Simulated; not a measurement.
# 1T-PtTe2 monolayer in a perpendicular field, part 2 of 2

What dipole does a perpendicular field induce in the 1T-PtTe2 monolayer, and does the gap follow? A positive field points along +c.

Plane-wave DFT, PBE-D3(BJ), built-in PAW.

So far. Step 2 (Relaxation): The lattice constant a goes from 4.020 to 3.973 Å.

### Step 3. Atoms held, field 0

A sawtooth potential applies the field, turning back in the middle of the vacuum. With the dipole correction the typed value is the field outside the slab. The induced dipole is small, so the SCF threshold is tight.

The cell differs from the one that the last finished run ended in (c 35.848 → 20.816 Å).

Contents of input.yaml:

```yaml
crystal:
  lattice:
    - [3.9733447941, 0.0, 0.0]
    - [-1.986672397, 3.4410175297, 0.0]
    - [0.0, 0.0, 20.8161086698]
  atoms:
    - { symbol: Te, position: [0.6666666667, 0.3333333333, 0.4323574662] }
    - { symbol: Pt, position: [0.0, 0.0, 0.5] }
    - { symbol: Te, position: [0.3333333333, 0.6666666667, 0.5676425338] }
kpoints:
  mp_grid: { grid: [12, 12, 1] }
  band_path:
    path: [[0, 0, 0], [0.5, 0, 0], [0.33333333, 0.33333333, 0], [0, 0, 0]]
    npoints: 16
hamiltonian:
  xc: pbe
  dispersion: d3bj
scf:
  occupations: { method: fermi_dirac, width: 0.02585 }
  convergence: { dr2_threshold: 1.0e-10 }
efield:
  axis: 3
  dipole_correction: true
  ramp_position: 0.97
  ramp_width: 0.06
  amplitude: 0
output:
  dos: { projected: true, e_range: [-6, 5] }
  write_potential: true
  write_density: true
  volumetric_format: npy
  elf: true
```

Launch:

```sh
$ dft run input.yaml --threads 2 --pin off --max-ram 3072MiB --backend cpu --events-out ev --progress --plain --runs-dir out
```

Numbers of over 12 decimals in the logs are rounded to 6 here.

Output:

```text
[...]
Crystal: 3 atoms, lattice volume = 284.605 Å³
Basis set: ecut = 420 eV, 5613 PW (Γ)
Bands: 30, of which v1, the nominal top of the filled ones, is band 25 counted from 1 (24 counted from 0)
Symmetry: 6 space group operations
k-points: 19 of 144 (time reversal used)
[...]
SCF iter   1: F=—  HF=-26485.046087 eV  |F-HF|=—  |Δ(HF+E_count)|=         —  Δρ=2.09e-3  dr2=1.36e-2  ethr=1.77e-3  p=0.000 e·Å  D=3.59e-14 V/Å  ΔV_dip=-0.00 eV  dr2_dipole=2.21e-7  V_vac-E_F(+/−)=4.37/4.37 eV  ⟨swp⟩=10.1  Hψ=2918  notcnv=0
efield: sawtooth ramp at fractional position 0.9700 (set: `efield.ramp_position`, or a place that a band, a saddle search or an elastic batch's reference lends), width 0.0600; the density the first Hamiltonian is built on has a dipole p = 0.000 e·Å; the dipole correction subtracts the counter field D = 3.59e-14 V/Å, which shifts the + side's vacuum level by -0.00 eV against the − side's; the planar-averaged density in the ramp window peaks in size at 4.3e-6 e/Å³
[...]
SCF iter   2: F=—  HF=-26485.045707 eV  |F-HF|=—  |Δ(HF+E_count)|=   3.80e-4  Δρ=1.22e-3  dr2=9.68e-3  ethr=2.72e-5  p=-0.000 e·Å  D=-1.05e-4 V/Å  ΔV_dip=0.00 eV  dr2_dipole=2.15e-6  V_vac-E_F(+/−)=4.39/4.39 eV  ⟨swp⟩=3.7  Hψ=1466  notcnv=0  defer=9
[...]
SCF iter  11: F=-26485.044831 eV  HF=-26485.044831 eV  |F-HF|=1.09e-11  |Δ(HF+E_count)|=  5.82e-11  Δρ=4.19e-8  dr2=8.97e-12  ethr=1.00e-12  p=-0.000 e·Å  D=-2.09e-8 V/Å  ΔV_dip=0.00 eV  dr2_dipole=4.58e-13  V_vac-E_F(+/−)=4.35/4.35 eV  ⟨swp⟩=6.9  Hψ=1488  notcnv=0
SCF 1 converged in 11 iterations: F = -26485.044831 eV  dr2 = 8.97e-12
[...]
NSCF: frozen V_eff on 49 k-points
efield: sawtooth ramp at fractional position 0.9700 (kept from the solve that this one continues, or follows in the run), width 0.0600; the density the first Hamiltonian is built on has a dipole p = -0.000 e·Å; the dipole correction subtracts the counter field D = -2.09e-8 V/Å, which shifts the + side's vacuum level by +0.00 eV against the − side's; the planar-averaged density in the ramp window peaks in size at 2.3e-6 e/Å³
WARN: The output density's exchange-correlation potential varies sharply where the density is thin. Do not read a vacuum level from v_tot or v_xc, or from such a field of the output density. On a cell that repeats whose density bears no net charge and no dipole along the vacuum's axis use v_es (v_loc + v_h of the components); under efield.dipole_correction with no amplitude use v_es + v_field, which holds any externa [...]
SCF converged after 11 iterations
Free energy (F): -26485.044831 eV
[...]
Internal energy: -26485.044831 eV  (E = F + TS)
E sigma→0 (E₀):  -26485.044831 eV
Entropy (-TS):   -0.000000 eV (-0.000 meV/atom)
Fermi energy:    0.305346 eV
Dipole field:    D = -0.000001 V/Å  (p = -0.000001 e·Å, saw-weighted, corrected)
Work function:   Φ+ = 4.3473 eV   Φ− = 4.3473 eV
Levels:          The Fermi level and band energies are counted from a zero that moves with the ramp; work functions are not
[...]
--- Band table (eV; the first three rows and the last of 19) ---
  k-point 0: bands = [... 21 lower, -2.0593, -0.8116, -0.0150, -0.0150, 2.3338, 2.3338, 3.7259, 4.0302, ... 1 higher]
  k-point 1: bands = [... 21 lower, -2.1891, -0.6937, -0.2849, -0.0773, 1.7842, 2.2135, 3.9247, 4.2436, ... 1 higher]
  k-point 2: bands = [... 21 lower, -2.5356, -0.8050, -0.4336, -0.3102, 0.9326, 2.0189, 4.3194, 4.5316, ... 1 higher]
  k-point 18: bands = [... 21 lower, -3.1958, -2.6527, -1.7416, -1.7416, 0.9760, 0.9760, 4.2891, 6.4716, ... 1 higher]
```

The job ended after 9.8 s (2 threads of Intel Xeon Platinum 8559C (Emerald Rapids), shared host; peak memory 0.65 GiB).

In the SCF lines HF is the Harris–Foulkes energy and dr2 the Hartree energy of the density residual, in eV; the loop may stop once dr2 is under the threshold and the program's other checks hold. Hψ counts applications of the Hamiltonian.

Numbers from this step:

```yaml
dipole_along_the_normal: -1.23e-6 e·Å
gap_along_the_path: 0.6641 eV
smallest_direct_gap_along_the_path: 1.160 eV
ionisation_energy_upper_face: 4.668 eV
electron_affinity_upper_face: 4.003 eV
gap_the_smaller_of_path_and_mesh: 0.6641 eV
```

Running mean over a fixed 2.7 Å (it still follows the layers) of the planar mean; the ramp of the sawtooth is left out. Electron's electrostatic potential energy less the Fermi level against z:

z (Å), electron's electrostatic potential energy less the Fermi level (eV) and a bar from the least value:
```
      3.0       4.35 ##############################
      3.5       4.35 ##############################
      4.0       4.35 ##############################
      4.5       4.35 ##############################
      5.0       4.34 ##############################
      5.5       4.32 ##############################
      6.0       4.26 ##############################
      6.5       4.02 #############################
      7.0       3.17 ###########################
      7.5       2.13 ########################
      8.0       1.22 ######################
      8.5      -0.68 ################
      9.0      -3.26 #########
      9.5      -5.55 ###
     10.0      -6.52 
     10.5      -6.69 
     11.0      -6.31 #
     11.5      -4.84 #####
     12.0      -2.28 ############
     12.5       0.14 ###################
     13.0       1.64 #######################
     13.5       2.46 #########################
     14.0       3.58 ############################
     14.5       4.15 #############################
     15.0       4.29 ##############################
     15.5       4.33 ##############################
     16.0       4.34 ##############################
     16.5       4.35 ##############################
     17.0       4.35 ##############################
     17.5       4.35 ##############################
```

The density of states has structure finer than the step of the table below, so its rows give means over 0.25 eV, whole bins alone (the curve runs from -6 to 2.33 eV). Peaks (eV: height): -5.530: 14.5, -5.370: 15.7, -5.280: 10.7, -4.320: 8.39, -4.130: 8.60, -3.270: 11.8, 0.620: 7.78.

Table of density of states by energy, zero at the Fermi level of the run, which the smearing sets inside the gap; means over each step:

energy (eV), density of states (states/eV a cell) and a bar:
```
    -5.75        1.2 ####
    -5.50        4.6 ################
    -5.25        8.5 ##############################
    -5.00        4.3 ###############
    -4.75        2.0 #######
    -4.50        2.7 ##########
    -4.25        6.0 #####################
    -4.00        4.3 ###############
    -3.75        2.5 #########
    -3.50        1.6 ######
    -3.25        5.4 ###################
    -3.00        3.1 ###########
    -2.75        1.5 #####
    -2.50        1.1 ####
    -2.25        3.5 #############
    -2.00        3.2 ###########
    -1.75        2.9 ##########
    -1.50        2.3 ########
    -1.25        2.0 #######
    -1.00        2.6 #########
    -0.75        2.0 #######
    -0.50        1.0 ###
    -0.25        0.1 
     0.00        0.0 
     0.25        0.0 
     0.50        3.1 ###########
     0.75        2.6 #########
     1.00        2.2 ########
     1.25        4.0 ##############
     1.50        2.7 ##########
     1.75        1.0 ###
     2.00        0.2 #
```

Projected DOS per atom over height of the atomic layer and energy from the Fermi level. Layers: Te Pt Te from below.

Ten even steps from '_' (0.00 states/eV) to '@' (3.92 states/eV), each cell a mean:
```
______
______
--..--
::..::
::::::
______
______
..__..
::__::
::..::
::..::
--::--
......
..::..
..@@..
__--__
__##__
::%%::
__::__
::##::
--%%--
__..__
```
Columns: height of the atomic layer (Å) from 9 to 11.8; rows upwards: energy from the Fermi level (eV) from -5.96 to 2.32.

Electronic bands along the path, in eV, zero at the Fermi level of the run, which the smearing sets inside the gap:

| point | band 22 | band 23 | band 24 | band 25 | band 26 | band 27 | band 28 | band 29 |
| --- | --- | --- | --- | --- | --- | --- | --- | --- |
| Γ | -2.36 | -1.12 | -0.32 | -0.32 | 2.03 | 2.03 | 3.42 | 3.72 |
| halfway | -3.14 | -1.64 | -1.05 | -0.92 | 0.43 | 1.63 | 3.59 | 4.47 |
| M | -3.29 | -3.00 | -2.39 | -2.09 | 1.31 | 1.71 | 2.80 | 4.62 |
| halfway | -3.37 | -3.22 | -2.01 | -1.98 | 0.80 | 1.15 | 3.60 | 5.60 |
| K | -3.50 | -2.96 | -2.05 | -2.05 | 0.67 | 0.67 | 3.98 | 6.17 |
| halfway | -3.25 | -1.74 | -1.72 | -0.75 | 0.63 | 0.98 | 4.42 | 4.65 |
| Γ | -2.36 | -1.12 | -0.32 | -0.32 | 2.03 | 2.03 | 3.42 | 3.72 |

Electrostatic potential energy in the ca plane at fractional y = 0.000, with atoms of Pt within 0.2 Å of it. With pseudopotentials it is smooth inside the atoms' cores, unlike the true potential.

Values in eV, 6 rows by 16 columns, each cell a mean:
```
  5   5   5   5   5   4   4   0 -31 -25   2   4   5   5   5   5
  5   5   5   5   5   4   3   0  -7  -5   1   3   5   5   5   5
  5   5   5   5   5   4   1  -5   0  -1  -4   2   4   5   5   5
  5   5   5   5   5   4   2  -3   0  -1  -3   3   4   5   5   5
  5   5   5   5   5   4   3   1 -15 -11   1   4   5   5   5   5
  5   5   5   5   5   4   4  -1 -33 -28   2   4   5   5   5   5
```
Columns run along c (16.0 Å, from fractional 0.08 to 0.85 of the cell; values clipped at the 3rd and 97th percentile), rows up along a (4.0 Å). Atoms in or near the plane, at fractional coordinates: Pt at (0.50, 0.00).

ELF in the ca plane at fractional y = 0.000, with atoms of Pt within 0.2 Å of it. It is the smooth field of the valence electrons, not physical close to the nuclei.

Values, 6 rows by 16 columns, each cell a mean:
```
0.00 0.00 0.00 0.00 0.00 0.01 0.06 0.26 0.55 0.48 0.21 0.04 0.01 0.00 0.00 0.00
0.00 0.00 0.00 0.00 0.01 0.09 0.33 0.44 0.34 0.36 0.44 0.28 0.06 0.01 0.00 0.00
0.00 0.00 0.00 0.00 0.03 0.28 0.64 0.53 0.31 0.37 0.56 0.60 0.19 0.02 0.00 0.00
0.00 0.00 0.00 0.00 0.02 0.23 0.58 0.53 0.32 0.38 0.56 0.54 0.16 0.01 0.00 0.00
0.00 0.00 0.00 0.00 0.01 0.05 0.22 0.37 0.38 0.36 0.35 0.17 0.03 0.00 0.00 0.00
0.00 0.00 0.00 0.00 0.00 0.01 0.05 0.26 0.61 0.54 0.20 0.03 0.00 0.00 0.00 0.00
```
Columns run along c (16.0 Å, from fractional 0.08 to 0.85 of the cell), rows up along a (4.0 Å). Atoms in or near the plane, at fractional coordinates: Pt at (0.50, 0.00).

Valence density in the ca plane at fractional y = 0.000, with atoms of Pt within 0.2 Å of it. It is the smooth field of the valence electrons, not physical close to the nuclei.

Values in units of 1e0 e/Å³, 6 rows by 16 columns, each cell a mean:
```
0.0 0.0 0.0 0.0 0.0 0.0 0.0 0.3 4.9 3.3 0.1 0.0 0.0 0.0 0.0 0.0
0.0 0.0 0.0 0.0 0.0 0.0 0.1 0.2 0.6 0.5 0.2 0.0 0.0 0.0 0.0 0.0
0.0 0.0 0.0 0.0 0.0 0.0 0.1 0.3 0.2 0.2 0.3 0.1 0.0 0.0 0.0 0.0
0.0 0.0 0.0 0.0 0.0 0.0 0.1 0.3 0.2 0.3 0.3 0.1 0.0 0.0 0.0 0.0
0.0 0.0 0.0 0.0 0.0 0.0 0.1 0.2 1.3 0.9 0.2 0.0 0.0 0.0 0.0 0.0
0.0 0.0 0.0 0.0 0.0 0.0 0.0 0.3 6.5 4.5 0.2 0.0 0.0 0.0 0.0 0.0
```
Columns run along c (16.0 Å, from fractional 0.08 to 0.85 of the cell), rows up along a (4.0 Å). Atoms in or near the plane, at fractional coordinates: Pt at (0.50, 0.00).

The gap is 0.66 eV, with the valence edge 4.67 eV and the conduction edge 4.00 eV under the upper vacuum level. Spin-orbit coupling, left out in this run, matters for the bands of elements this heavy.

### Step 4. Single point, field 0.1 V/Å

input.yaml: that of step 3 with these lines changed.

```diff
@@ -25,5 +25,4 @@
   ramp_width: 0.06
-  amplitude: 0
+  amplitude: 0.1
 output:
-  dos: { projected: true, e_range: [-6, 5] }
   write_potential: true
@@ -31,2 +30 @@
   volumetric_format: npy
-  elf: true
```

Output:

```text
[...]
Crystal: 3 atoms, lattice volume = 284.605 Å³
Basis set: ecut = 420 eV, 5613 PW (Γ)
Bands: 30, of which v1, the nominal top of the filled ones, is band 25 counted from 1 (24 counted from 0)
Symmetry: 6 space group operations
k-points: 19 of 144 (time reversal used)
[...]
k-point 0: bands = [... 21 lower, -2.0602, -0.8124, -0.0158, -0.0158, 2.3330, 2.3330, 3.6541, 4.0572, ... 1 higher]
  k-point 1: bands = [... 21 lower, -2.1900, -0.6946, -0.2856, -0.0781, 1.7834, 2.2127, 3.8282, 4.2958, ... 1 higher]
  k-point 2: bands = [... 21 lower, -2.5364, -0.8060, -0.4343, -0.3110, 0.9317, 2.0181, 4.1739, 4.6145, ... 1 higher]
  k-point 18: bands = [... 21 lower, -3.1966, -2.6535, -1.7461, -1.7387, 0.9732, 0.9772, 4.2879, 6.4452, ... 1 higher]
[key lines of the parts left out:]
SCF converged after 13 iterations
Free energy (F): -26485.046940 eV
Fermi energy:    0.304530 eV
Dipole field:    D = 0.026819 V/Å  (p = 0.042182 e·Å, saw-weighted, corrected)
```

Elapsed: 9.9 s, on 2 threads; peak memory 0.59 GiB.

The dipole is 0.0422 e·Å, and the gap 0.664 eV.

### Step 5. Atoms held, field -0.1 V/Å

input.yaml: that of step 4 with these lines changed.

```diff
@@ -25,3 +25,3 @@
   ramp_width: 0.06
-  amplitude: 0.1
+  amplitude: -0.1
 output:
```

Output:

```text
[...]
Crystal: 3 atoms, lattice volume = 284.605 Å³
Basis set: ecut = 420 eV, 5613 PW (Γ)
Bands: 30, of which v1, the nominal top of the filled ones, is band 25 counted from 1 (24 counted from 0)
Symmetry: 6 space group operations
k-points: 19 of 144 (time reversal used)
[...]
k-point 0: bands = [... 21 lower, -2.0602, -0.8124, -0.0158, -0.0158, 2.3330, 2.3330, 3.6541, 4.0572, ... 1 higher]
  k-point 1: bands = [... 21 lower, -2.1900, -0.6946, -0.2856, -0.0781, 1.7834, 2.2127, 3.8282, 4.2958, ... 1 higher]
  k-point 2: bands = [... 21 lower, -2.5364, -0.8060, -0.4343, -0.3110, 0.9317, 2.0181, 4.1739, 4.6145, ... 1 higher]
  k-point 18: bands = [... 21 lower, -3.1966, -2.6535, -1.7461, -1.7387, 0.9732, 0.9772, 4.2879, 6.4452, ... 1 higher]
[key lines of the parts left out:]
SCF converged after 12 iterations
Free energy (F): -26485.046940 eV
Fermi energy:    0.304530 eV
Dipole field:    D = -0.026818 V/Å  (p = -0.042180 e·Å, saw-weighted, corrected)
```

The job ended after 10 s (2 threads; peak memory 0.57 GiB; 20 s of CPU time).

The dipole is -0.0422 e·Å, and the gap 0.664 eV.

### Step 6. Response, atoms held

This step: plane-wave DFT, PBE-D3(BJ), built-in PAW; response to a field along the normal, atoms held.

The dipoles give the slope, and the difference of two potentials shows where the field is screened.

Numbers from this step:

```yaml
equivalent_conductor_thickness_p_eps_0ae: 5.583 Å
distance_between_the_outer_atoms: 2.816 Å
```

Dipole of the cell against applied field:

| applied field (V/Å) | dipole of the cell (e·Å) |
| --- | --- |
| -0.1000 | -0.0422 |
| 0.0000 | -1.2e-6 |
| 0.1000 | 0.0422 |

Local field over the applied field, running mean. From the potentials at -0.1 and 0.1 V/Å; running mean over 2.5 Å. Local field over applied field against z:

| z (Å) | local field over applied field |
| --- | --- |
| 4.05 | 0.998 |
| 4.48 | 0.995 |
| 4.91 | 0.989 |
| 5.35 | 0.977 |
| 5.78 | 0.951 |
| 6.22 | 0.900 |
| 6.65 | 0.812 |
| 7.08 | 0.688 |
| 7.52 | 0.544 |
| 7.95 | 0.394 |
| 8.38 | 0.253 |
| 8.82 | 0.138 |
| 9.25 | 0.0632 |
| 9.69 | 0.0244 |
| 10.12 | 0.00544 |
| 10.70 | 0.00544 |
| 11.13 | 0.0244 |
| 11.56 | 0.0632 |
| 12.00 | 0.138 |
| 12.43 | 0.253 |
| 12.87 | 0.394 |
| 13.30 | 0.544 |
| 13.73 | 0.688 |
| 14.17 | 0.812 |
| 14.60 | 0.900 |
| 15.03 | 0.951 |
| 15.47 | 0.977 |
| 15.90 | 0.989 |
| 16.33 | 0.995 |
| 16.77 | 0.998 |

Electrons, planar mean, per unit field. The induced electron density by z:

| z (Å) | induced electron density (e/Å³ per V/Å) |
| --- | --- |
| 4.05 | 9.2e-6 |
| 4.48 | 2.2e-5 |
| 4.91 | 5.1e-5 |
| 5.35 | 1.1e-4 |
| 5.78 | 2.5e-4 |
| 6.22 | 5.2e-4 |
| 6.65 | 0.00104 |
| 7.08 | 0.00193 |
| 7.52 | 0.00295 |
| 7.95 | 0.00295 |
| 8.38 | 0.00139 |
| 8.82 | 0.00104 |
| 9.25 | 4.1e-4 |
| 9.69 | 1.0e-4 |
| 10.12 | 1.0e-5 |
| 10.70 | -5.0e-6 |
| 11.13 | -1.0e-4 |
| 11.56 | -4.1e-4 |
| 12.00 | -0.00104 |
| 12.43 | -0.00139 |
| 12.87 | -0.00295 |
| 13.30 | -0.00295 |
| 13.73 | -0.00193 |
| 14.17 | -0.00104 |
| 14.60 | -5.2e-4 |
| 15.03 | -2.5e-4 |
| 15.47 | -1.1e-4 |
| 15.90 | -5.1e-5 |
| 16.33 | -2.2e-5 |
| 16.77 | -9.2e-6 |

The smaller of the gaps on the path and on the k-mesh, counted as 0 under 0.03 eV. The gap stays at 0.664 eV for applied field from -0.1 to 0.1 V/Å.

By hand: between -0.1 and 0.1 V/Å the dipole changes by 0.08436 e·Å, a slope of 0.4218 e·Å²/V. A perfect conductor of thickness t has p = ε₀AEt, so t = 180.95 × 0.4218 / 13.672 = 5.58 Å (e/ε₀ = 180.95 V·Å, A in Å²).

The induced dipole is that of a conductor 5.58 Å thick.

### Step 7. Outcome

```json
{
 "gap without field": "0.664 eV",
 "ionisation energy, upper face": "4.67 eV",
 "electron affinity, upper face": "4.00 eV",
 "equivalent conductor thickness, atoms held": "5.58 Å"
}
```

**Reading.** The induced dipole equals that of a perfect conductor 5.58 Å thick, while the outer atoms lie 2.82 Å apart; an out-of-plane ε follows only once a thickness t is chosen, by 1 − 1/ε = 5.58 Å / t. The gap stays within 0.01 eV of 0.66 eV over the fields run, up to 0.1 V/Å in size. Semilocal functionals give gaps that are too small, and excitons are not included. Spin-orbit coupling is left out, which matters for the bands of elements this heavy.

[Logs are printed without paths, hosts, clocks, repeated set-up lines and the standing remarks that a program may print on its own settings, such as how far it seeks lower states.]

[Hosts, paths, dates, database ids (printed as entryN), source tags and the programs' standing remarks are cut or masked in the printed files.]

[Maps of the electrostatic potential energy from the program leave out the sawtooth potential of an applied field or a dipole correction, so their vacuum need not be flat; planar profiles and work functions include it.]

[The density of states shown here was stored with 400 of the rows of the run's finer table, so its peaks can read low, often by over a quarter, or be missed, and its means over a window can be off by a tenth or more.]
